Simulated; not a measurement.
# Gap series from Li(110) / 3.5 Å vacuum / Li(110)

Wanted: the decay constant and apparent barrier from a series of gaps about Li(110) / 3.5 Å vacuum / Li(110).

Program: an electronic-structure code. Level of theory: plane-wave DFT, PBEsol, PAW files; density and current solved under bias between two reservoirs (Landauer), atoms on ideal sites. Results are calculated unless marked as measured.

### 1. Set-up

The cell holds 20 atoms: 20 Li. Its edges and angles: a = 3.040 Å, b = 3.040 Å, c = 62.175 Å, α = 90.0°, β = 90.0°, γ = 109.5°. It derives from Li. Regions: left lead, 10 atoms (10 Li); right lead, 10 atoms (10 Li). Vacuum lies along c.

### 2. The sweep at 3.5 Å

The density is solved on a 7×7 mesh with one point along the slab's normal, since vacuum closes the cell; the transmission takes a finer 14×14 mesh, because tunnelling weighs small parts of the zone. The current is taken at 300 K, and the energy step of 0.036 eV resolves that Fermi function; the density is filled with the wider smearing of 0.1 eV, which the coarser mesh needs. The outer part of each lead acts as a reservoir.

e

Contents of input.yaml:

```yaml
crystal:
  lattice:
    - [1.755, -2.481944802, 0.0]
    - [1.755, 2.481944802, 0.0]
    - [0.0, 0.0, 62.1750064354]
  atoms:
    - { symbol: Li, position: [0.0, 0.0, 0.1125854327] }
    - { symbol: Li, position: [0.5, 0.5, 0.1525041226] }
    - { symbol: Li, position: [0.0, 0.0, 0.1924228125] }
    - { symbol: Li, position: [0.5, 0.5, 0.2323415024] }
    - { symbol: Li, position: [0.0, 0.0, 0.2722601923] }
    - { symbol: Li, position: [0.5, 0.5, 0.3121788822] }
    - { symbol: Li, position: [0.0, 0.0, 0.3520975721] }
    - { symbol: Li, position: [0.5, 0.5, 0.392016262] }
    - { symbol: Li, position: [0.0, 0.0, 0.4319349519] }
    - { symbol: Li, position: [0.5, 0.5, 0.4718536418] }
    - { symbol: Li, position: [0.5, 0.5, 0.5281463582] }
    - { symbol: Li, position: [0.0, 0.0, 0.5680650481] }
    - { symbol: Li, position: [0.5, 0.5, 0.607983738] }
    - { symbol: Li, position: [0.0, 0.0, 0.6479024279] }
    - { symbol: Li, position: [0.5, 0.5, 0.6878211178] }
    - { symbol: Li, position: [0.0, 0.0, 0.7277398077] }
    - { symbol: Li, position: [0.5, 0.5, 0.7676584976] }
    - { symbol: Li, position: [0.0, 0.0, 0.8075771875] }
    - { symbol: Li, position: [0.5, 0.5, 0.8474958774] }
    - { symbol: Li, position: [0.0, 0.0, 0.8874145673] }
kpoints:
  mp_grid: { grid: [7, 7, 1] }
hamiltonian:
  xc: pbesol
scf:
  occupations: { method: fermi_dirac, width: 0.1 }
  max_iter: 80
output:
  current_voltage:
    leads: [[4, 6], [14, 16]]
    bias: [0.25, 0.5, 1.0]
    kmesh: [14, 14]
    de: 0.036
    electrode_ends: [9, 10]
  write_potential: true
  write_density: true
  volumetric_format: npy
  elf: true
```

On the command line:

```bash
$ dft run input.yaml --threads 8 --pin off --max-ram 14336MiB --backend cpu --events-out ev --progress --plain --runs-dir out
```

Numbers of over 12 decimals in the logs are rounded to 6 here.

Output:

```text
Engine: dft, aarch64-unknown-linux-gnu
Pseudopotentials: kind: paw
Pseudopotential: Li, paw, valence charge 3, recommended cutoff 420 eV (normal), Li.paw
Functional definition: PBEsol
  exchange = pbesol_x
  correlation = pbesol_c
Crystal: 20 atoms, lattice volume = 541.645 Å³
Basis set: ecut = 420 eV, 10479 PW (Γ)
Bands: 50, of which v1, the nominal top of the filled ones, is band 30 counted from 1 (29 counted from 0)
Symmetry: 8 space group operations
Space group: Cmmm (ITA 65), of the structure as read, at distance tolerance 8.2e-5 Å
k-points: 16 of 49
Non-local potential: Li, projectors of the file, l = 0: 3, l = 1: 2, l = 2: 1
PAW form: soft (Blöchl's): semilocal exchange-correlation on the pseudo side does not see the compensation charge
PAW one-centre angular grid: Li, 110 points (default); XC on 64 Gauss nodes
Initial density: superposition of atomic densities (neutral atoms: chi_scale 0, normalization atom), corrected by the library's trained network
Initial wavefunctions: pseudopotential atomic-orbital guess
Functional: x = pbesol(κ = 0.804, μ = 0.123457), c = pbesol(β = 0.046)
SCF iter   1: F=—  HF=-4059.369513 eV  |F-HF|=—  |Δ(HF+E_count)|=         —  Δρ=1.68e-3  dr2=2.50e0  ethr=1.77e-3  ⟨swp⟩=13.1  Hψ=5427  notcnv=0  defer=18
preconditioner: auto → LDOS  [metal: Δε(μ)=0.033 eV  Ē_g=3.742 eV  σ=0.100 eV  W_gap=0.08  n_scr=36 (ndim 8)  ℏωp=7.1 eV  f_vac=0.158  D(μ)=9.72/eV (n_scr^D=34)  β→1.0]
SCF iter   2: F=—  HF=-4059.347110 eV  |F-HF|=—  |Δ(HF+E_count)|=   2.24e-2  Δρ=3.90e-4  dr2=4.51e-3  ethr=1.77e-3  ⟨swp⟩=1.6  Hψ=957  notcnv=0  defer=19
SCF iter   3: F=—  HF=-4059.346435 eV  |F-HF|=—  |Δ(HF+E_count)|=   6.75e-4  Δρ=7.42e-5  dr2=1.03e-4  ethr=7.51e-6  ⟨swp⟩=2.1  Hψ=1035  notcnv=0  defer=23
SCF iter   4: F=—  HF=-4059.346434 eV  |F-HF|=—  |Δ(HF+E_count)|=   1.64e-6  Δρ=1.92e-5  dr2=9.69e-6  ethr=1.71e-7  ⟨swp⟩=1.6  Hψ=796  notcnv=0  defer=23
SCF iter   5: F=—  HF=-4059.346444 eV  |F-HF|=—  |Δ(HF+E_count)|=   1.06e-5  Δρ=3.97e-6  dr2=6.68e-7  ethr=1.61e-8  ⟨swp⟩=1.8  Hψ=856  notcnv=0  defer=23
SCF iter   6: F=-4059.346444 eV  HF=-4059.346444 eV  |F-HF|=1.51e-8  |Δ(HF+E_count)|=   5.43e-8  Δρ=1.11e-6  dr2=2.32e-8  ethr=1.67e-10  ⟨swp⟩=16.2  Hψ=3290  notcnv=0
SCF 1 converged in 6 iterations: F = -4059.346444 eV  dr2 = 2.32e-8
  greatest PAW one-centre occupation: 0.999 electrons in one spin orbital (limit 2), on the Li atom at site 13 (counted from 0), in its partial waves of l = 0
bias +0 V, iteration  1: dr2 3.13e-3 eV, mean Fermi level 0.0624 eV
bias +0 V, iteration  2: dr2 6.93e-6 eV, mean Fermi level 0.0642 eV
bias +0 V, iteration  3: dr2 1.10e-6 eV, mean Fermi level 0.0645 eV
bias +0 V, iteration  4: dr2 9.71e-8 eV, mean Fermi level 0.0647 eV
bias +0.25 V, iteration  1: dr2 1.01e1 eV, mean Fermi level 0.0611 eV
bias +0.25 V, iteration  2: dr2 1.88e-2 eV, mean Fermi level 0.0629 eV
bias +0.25 V, iteration  3: dr2 1.66e-4 eV, mean Fermi level 0.0646 eV
bias +0.25 V, iteration  4: dr2 1.93e-6 eV, mean Fermi level 0.0646 eV
bias +0.25 V, iteration  5: dr2 1.33e-7 eV, mean Fermi level 0.0647 eV
bias +0.25 V, iteration  6: dr2 3.76e-9 eV, mean Fermi level 0.0647 eV
bias +0.5 V, iteration  1: dr2 1.76e-3 eV, mean Fermi level 0.0635 eV
bias +0.5 V, iteration  2: dr2 9.66e-5 eV, mean Fermi level 0.0632 eV
bias +0.5 V, iteration  3: dr2 7.61e-7 eV, mean Fermi level 0.0631 eV
bias +0.5 V, iteration  4: dr2 5.67e-8 eV, mean Fermi level 0.0631 eV
bias +1 V, iteration  1: dr2 7.44e-2 eV, mean Fermi level 0.0560 eV
bias +1 V, iteration  2: dr2 3.29e-3 eV, mean Fermi level 0.0553 eV
bias +1 V, iteration  3: dr2 2.11e-4 eV, mean Fermi level 0.0552 eV
bias +1 V, iteration  4: dr2 3.70e-5 eV, mean Fermi level 0.0553 eV
bias +1 V, iteration  5: dr2 1.79e-5 eV, mean Fermi level 0.0553 eV
bias +1 V, iteration  6: dr2 2.72e-6 eV, mean Fermi level 0.0553 eV
bias +1 V, iteration  7: dr2 1.62e-8 eV, mean Fermi level 0.0553 eV
transmission: 190 of 1824 steps passed
transmission: 366 of 1824 steps passed
[...]
transmission: 1824 of 1824 steps passed
WARN: The output density's exchange-correlation potential varies sharply where the density is thin. Do not read a vacuum level from v_tot or v_xc, or from such a field of the output density. On a cell that repeats whose density bears no net charge and no dipole along the vacuum's axis use v_es (v_loc + v_h of the components); under efield.dipole_correction with no amplitude use v_es + v_field, which holds any externa [...]
SCF converged after 6 iterations
Free energy (F): -4059.346444 eV
Harris-Foulkes:  -4059.346444 eV  (|F-HF|=1.51e-8)
Internal energy: -4059.028927 eV  (E = F + TS)
E sigma→0 (E₀):  -4059.187686 eV
Entropy (-TS):   -0.317518 eV (-15.876 meV/atom)
Fermi energy:    0.064540 eV
--- Per-component energies (eV) ---
  E_band       = -1867.551390
  E_kinetic    = 417.694003
  E_local      = -15011.081195  (includes V_loc(G=0)·N_el)
  E_nonlocal   = -664.574940
  E_hartree    = 6937.200069
  E_xc         = -194.564438
  E_vxc        = -251.806872  (∫ρ·V_xc dr)
  E_paw        = -391.649958  (= ΣΔE_a)
  E_vpaw       = -232.190556  (= ΣTr[D̂ρ^β])
  E_aug_tail   = 0.000249  (compensation charges beyond the density's cutoff)
  E_ewald      = 4847.947284
  E_smearing   = -0.317518  (= −TS)
  E_closure    = 0.000000  (closes the sum)
  Σ components = -4059.346444   (vs F -4059.346444, Δ=0.00e0)
--- Band table (eV; the first three rows and the last of 16) ---
  k-point 0: bands = [... 26 lower, -2.8583, -2.7698, -2.5193, -2.3918, -2.1049, -1.9322, -1.6175, -1.3917, ... 16 higher]
  k-point 1: bands = [... 26 lower, -2.5727, -2.4857, -2.2321, -2.1065, -1.8150, -1.6445, -1.3228, -1.0991, ... 16 higher]
  k-point 2: bands = [... 26 lower, -1.7262, -1.6442, -1.3887, -1.2700, -0.9740, -0.8125, -0.4812, -0.2690, ... 16 higher]
  k-point 15: bands = [... 26 lower, 0.4610, 0.5423, 0.8536, 0.9687, 1.3335, 1.4860, 1.8991, 2.0931, ... 16 higher]
--- Current–voltage curve ---
  leads      : [4, 6] from 7.00 to 29.34 and [14, 16] from 32.84 to 55.18 Å, reservoirs outside 21.21 and 40.96
  electrodes : end at 29.34 and 32.84 Å
  density    : 89 bands, filled at a thermal energy of 1.000e-1 eV; current at 300 K
  bias (V)   current (A)   every other point   every other energy   edges, levels   drop (V)   electrons moved   misfit (meV)   iterations
        +0      0.0000e0            0.0000e0             0.0000e0        0.0000e0     +0.000            0.00e0            7.8   4
     +0.25     1.2291e-5           1.2107e-5            1.2290e-5       4.7778e-9     +0.098           2.07e-3           38.4   6
      +0.5     2.4110e-5           2.4012e-5            2.4112e-5       2.5681e-9     +0.200           4.10e-3           72.6   4
        +1     4.5435e-5           4.6334e-5            4.5439e-5       9.5292e-9     +0.415           7.02e-3          157.0   7
  At 0 V the conductance is 4.9739e-5 S, 5.7095e14 S/m².
```

Run time: 2.7 min. Hardware: 8 threads of Arm Neoverse V2, shared host; peak memory 2.9 GiB.

Numbers from this step:

* free energy: -4059.3464 eV
* energy at zero smearing: -4059.1877 eV
* Fermi energy: 0.06454 eV
* conductance at 0 V: 5.71e14 S/m²
* conductance at 0 V per cell: 0.6419 G₀
* current at 0.25 V: 1.23e-5 A
* voltage drop at 0.25 V: 0.09802 V
* current at 0.5 V: 2.41e-5 A
* voltage drop at 0.5 V: 0.1999 V
* current at 1 V: 4.54e-5 A
* voltage drop at 1 V: 0.4154 V
* cell area: 8.712 Å²
* I/V at the lowest positive bias, per cell: 0.6345 G₀

Cell area 8.712 Å². The current through one cell, I by bias:

| bias (V) | current through one cell, I (μA) |
| --- | --- |
| 0.000 | 0 |
| 0.250 | 12.3 |
| 0.500 | 24.1 |
| 1.000 | 45.4 |

Curves for up to five of the biases; the window between the two Fermi levels is ±V/2. Table of transmission per spin, zone mean by energy, zero at the mean Fermi level; read off at these points:

| energy (eV) | 0 V | 0.25 V | 0.5 V | 1 V |
| --- | --- | --- | --- | --- |
| -0.792 | - | - | - | 0.421 |
| -0.684 | - | - | - | 0.465 |
| -0.576 | - | - | - | 0.493 |
| -0.468 | - | - | 0.518 | 0.511 |
| -0.324 | - | 0.547 | 0.545 | 0.537 |
| -0.216 | 0.584 | 0.581 | 0.567 | 0.552 |
| -0.108 | 0.612 | 0.612 | 0.605 | 0.573 |
| 0.000 | 0.650 | 0.635 | 0.624 | 0.614 |
| 0.108 | 0.666 | 0.666 | 0.646 | 0.631 |
| 0.216 | 0.677 | 0.667 | 0.665 | 0.642 |
| 0.324 | - | 0.672 | 0.645 | 0.640 |
| 0.468 | - | - | 0.653 | 0.606 |
| 0.576 | - | - | - | 0.594 |
| 0.684 | - | - | - | 0.590 |
| 0.792 | - | - | - | 0.544 |

The open channels of the leads at 0 V, zone mean by energy, zero at the Fermi level:

```csv
energy (eV),channels left,channels right
-0.288,0.770,0.770
-0.252,0.801,0.801
-0.216,0.821,0.821
-0.180,0.821,0.821
-0.144,0.821,0.821
-0.108,0.821,0.821
-0.072,0.821,0.821
-0.036,0.872,0.872
0.000,0.883,0.883
0.036,0.883,0.883
0.072,0.883,0.883
0.108,0.883,0.883
0.144,0.883,0.883
0.180,0.903,0.903
0.216,0.903,0.903
0.252,0.903,0.903
0.288,0.883,0.883
```

Hartree potential energy less that at 0 V, planar mean against z:

```csv
z (Å),0.25 V (eV),0.5 V (eV),1 V (eV)
0,-4.8e-4,3.2e-4,0.0014
2,0.0492,0.100,0.204
4,0.0974,0.197,0.399
6,0.127,0.254,0.508
8,0.124,0.247,0.491
10,0.120,0.239,0.478
12,0.110,0.221,0.445
14,0.0948,0.189,0.382
16,0.0707,0.144,0.292
18,0.0574,0.115,0.238
20,0.0520,0.106,0.220
22,0.0501,0.0989,0.198
24,0.0559,0.109,0.212
26,0.0532,0.108,0.222
28,0.0503,0.103,0.204
30,0.0429,0.0872,0.164
32,-0.0377,-0.0714,-0.114
34,-0.0504,-0.0940,-0.159
36,-0.0517,-0.0998,-0.168
38,-0.0628,-0.132,-0.269
40,-0.0529,-0.111,-0.231
42,-0.0461,-0.0911,-0.184
44,-0.0517,-0.107,-0.225
46,-0.0737,-0.151,-0.327
48,-0.0930,-0.189,-0.396
50,-0.108,-0.219,-0.450
52,-0.118,-0.236,-0.480
54,-0.123,-0.247,-0.501
56,-0.126,-0.253,-0.512
58,-0.102,-0.204,-0.413
60,-0.0543,-0.108,-0.219
62,-0.00482,-0.00843,-0.0163
```

ELF in the ca plane at fractional y = 0.000, with atoms of Li within 0.2 Å of it. It is the smooth field of the valence electrons, not physical close to the nuclei.

Ten even steps from '0' (0.02 × 1e-1) to '9' (9.88 × 1e-1), each cell a mean:
```
30498115666665107950256665540289400111000000
41010035665666300101466555552011002221000000
64211356655566531124666555565321244421000000
66545566655566665456666555566766665432100000
65433566655566653345666555566654555431100000
52000146655566410002566555554100023321000000
30154025666665203620366655541045101211000000
20699214666665119970256665530399600111000000
```
Columns run along c (16.0 Å, from fractional 0.71 to 0.97 of the cell), rows up along a (3.0 Å). Atoms in or near the plane, at fractional coordinates: Li at (0.73, 0.00), Li at (0.81, 0.00), Li at (0.89, 0.00).

Electrostatic potential energy in the ca plane at fractional y = 0.000, with atoms of Li within 0.2 Å of it. With pseudopotentials it is smooth inside the atoms' cores, unlike the true potential.

Ten even steps from '0' (-28 eV) to '9' (3 eV), each cell a mean:
```
97200589999999861027899999998400378999999999
98755899999999986568999999998755789999999999
99888999999999998889999999999988899999999999
99999999999999999999999999999999999999999999
99999999999999999999999999999998999999999999
99877899999999988788999999999877889999999999
98512789999999973147999999998622589999999999
97100489999999850016899999998300278999999999
```
Columns run along c (16.0 Å, from fractional 0.71 to 0.97 of the cell; values clipped at the 3rd and 97th percentile), rows up along a (3.0 Å). Atoms in or near the plane, at fractional coordinates: Li at (0.73, 0.00), Li at (0.81, 0.00), Li at (0.89, 0.00).

Valence density in the ca plane at fractional y = 0.000, with atoms of Li within 0.2 Å of it. It is the smooth field of the valence electrons, not physical close to the nuclei.

Values in e/Å³, 5 rows by 16 columns, each cell a mean:
```
0.1 1.8 0.1 0.0 0.1 0.2 1.8 0.1 0.0 0.0 0.2 1.7 0.0 0.0 0.0 0.0
0.1 0.1 0.0 0.0 0.1 0.1 0.1 0.1 0.0 0.0 0.1 0.1 0.0 0.0 0.0 0.0
0.1 0.0 0.1 0.1 0.1 0.1 0.0 0.1 0.1 0.0 0.1 0.0 0.0 0.0 0.0 0.0
0.1 0.1 0.0 0.0 0.1 0.1 0.1 0.1 0.0 0.0 0.1 0.1 0.0 0.0 0.0 0.0
0.2 3.5 0.1 0.0 0.1 0.3 3.4 0.1 0.0 0.0 0.4 3.3 0.0 0.0 0.0 0.0
```
Columns run along c (16.0 Å, from fractional 0.71 to 0.97 of the cell), rows up along a (3.0 Å). Atoms in or near the plane, at fractional coordinates: Li at (0.73, 0.00), Li at (0.81, 0.00), Li at (0.89, 0.00).

I/V at 0.25 V is 0.6345 G0 per cell.

By hand: at 1 V the transmission averages 0.588 per spin between −V/2 and V/2, so I ≈ G0 T V = 7.748×10⁻⁵ S × 0.588 × 1 V = 4.6e-5 A, against 4.5e-5 A from the program's sum.

### 3. The sweep at 4.5 Å, gap width 4.5 A, plane to plane

The electrodes are moved to 4.5 Å; the physical settings stay.

s

The cell differs from the one that the last finished run ended in (c 62.175 → 63.175 Å).

Contents of input.yaml:

```yaml
crystal:
  lattice:
    - [1.755, -2.481944802, 0.0]
    - [1.755, 2.481944802, 0.0]
    - [0.0, 0.0, 63.1750064354]
  atoms:
    - { symbol: Li, position: [0.0, 0.0, 0.1108033128] }
    - { symbol: Li, position: [0.5, 0.5, 0.150090128] }
    - { symbol: Li, position: [0.0, 0.0, 0.1893769432] }
    - { symbol: Li, position: [0.5, 0.5, 0.2286637584] }
    - { symbol: Li, position: [0.0, 0.0, 0.2679505735] }
    - { symbol: Li, position: [0.5, 0.5, 0.3072373887] }
    - { symbol: Li, position: [0.0, 0.0, 0.3465242039] }
    - { symbol: Li, position: [0.5, 0.5, 0.3858110191] }
    - { symbol: Li, position: [0.0, 0.0, 0.4250978343] }
    - { symbol: Li, position: [0.5, 0.5, 0.4643846495] }
    - { symbol: Li, position: [0.5, 0.5, 0.5356153505] }
    - { symbol: Li, position: [0.0, 0.0, 0.5749021657] }
    - { symbol: Li, position: [0.5, 0.5, 0.6141889809] }
    - { symbol: Li, position: [0.0, 0.0, 0.6534757961] }
    - { symbol: Li, position: [0.5, 0.5, 0.6927626113] }
    - { symbol: Li, position: [0.0, 0.0, 0.7320494265] }
    - { symbol: Li, position: [0.5, 0.5, 0.7713362416] }
    - { symbol: Li, position: [0.0, 0.0, 0.8106230568] }
    - { symbol: Li, position: [0.5, 0.5, 0.849909872] }
    - { symbol: Li, position: [0.0, 0.0, 0.8891966872] }
kpoints:
  mp_grid: { grid: [7, 7, 1] }
hamiltonian:
  xc: pbesol
scf:
  occupations: { method: fermi_dirac, width: 0.1 }
  max_iter: 80
output:
  current_voltage:
    leads: [[4, 6], [14, 16]]
    bias: [0.25, 0.5, 1.0]
    kmesh: [14, 14]
    de: 0.036
    electrode_ends: [9, 10]
  write_potential: true
  write_density: true
  volumetric_format: npy
```

Output:

```text
[...]
Crystal: 20 atoms, lattice volume = 550.357 Å³
Basis set: ecut = 420 eV, 10659 PW (Γ)
Bands: 50, of which v1, the nominal top of the filled ones, is band 30 counted from 1 (29 counted from 0)
Symmetry: 8 space group operations
[...]
k-points: 16 of 49
[...]
--- Current–voltage curve ---
[...]
electrodes : end at 29.34 and 33.84 Å
  density    : 89 bands, filled at a thermal energy of 1.000e-1 eV; current at 300 K
[...]
+0.25     6.5942e-6           6.5759e-6            6.5947e-6      2.7359e-10     +0.178           3.09e-3           19.2   7
      +0.5     1.2789e-5           1.2866e-5            1.2790e-5      3.4298e-10     +0.361           5.95e-3           30.6   5
[...]
At 0 V the conductance is 2.6595e-5 S, 3.0529e14 S/m².
[key lines of the parts left out:]
SCF converged after 6 iterations
Free energy (F): -4059.161598 eV
Fermi energy:    0.023963 eV
```

The job ended after 2.8 min (8 threads; peak memory 2.8 GiB; 18 min of CPU time).

Numbers from this step:

```yaml
free_energy: -4059.1616 eV
energy_at_zero_smearing: -4059.0009 eV
fermi_energy: 0.02396 eV
conductance_at_0_v: 3.05e14 S/m²
conductance_at_0_v_per_cell: 0.3432 G₀
current_at_0p25_v: 6.59e-6 A
voltage_drop_at_0p25_v: 0.1777 V
current_at_0p5_v: 1.28e-5 A
voltage_drop_at_0p5_v: 0.3606 V
current_at_1_v: 2.28e-5 A
voltage_drop_at_1_v: 0.7418 V
i_v_at_the_lowest_positive_bias_per_cell: 0.3404 G₀
```

Cell area 8.712 Å². The current through one cell, I by bias:

| bias (V) | current through one cell, I (μA) |
| --- | --- |
| 0.000 | 0 |
| 0.250 | 6.59 |
| 0.500 | 12.8 |
| 1.000 | 22.8 |

I/V at 0.25 V is 0.3404 G0 per cell, against 0.6345 at 3.5 Å.

(Continued in part 2 of 2.)

[Logs are printed without paths, hosts, clocks, repeated set-up lines and the standing remarks that a program may print on its own settings, such as how far it seeks lower states.]

[Hosts, paths, dates, database ids (printed as entryN), source tags and the programs' standing remarks are cut or masked in the printed files.]
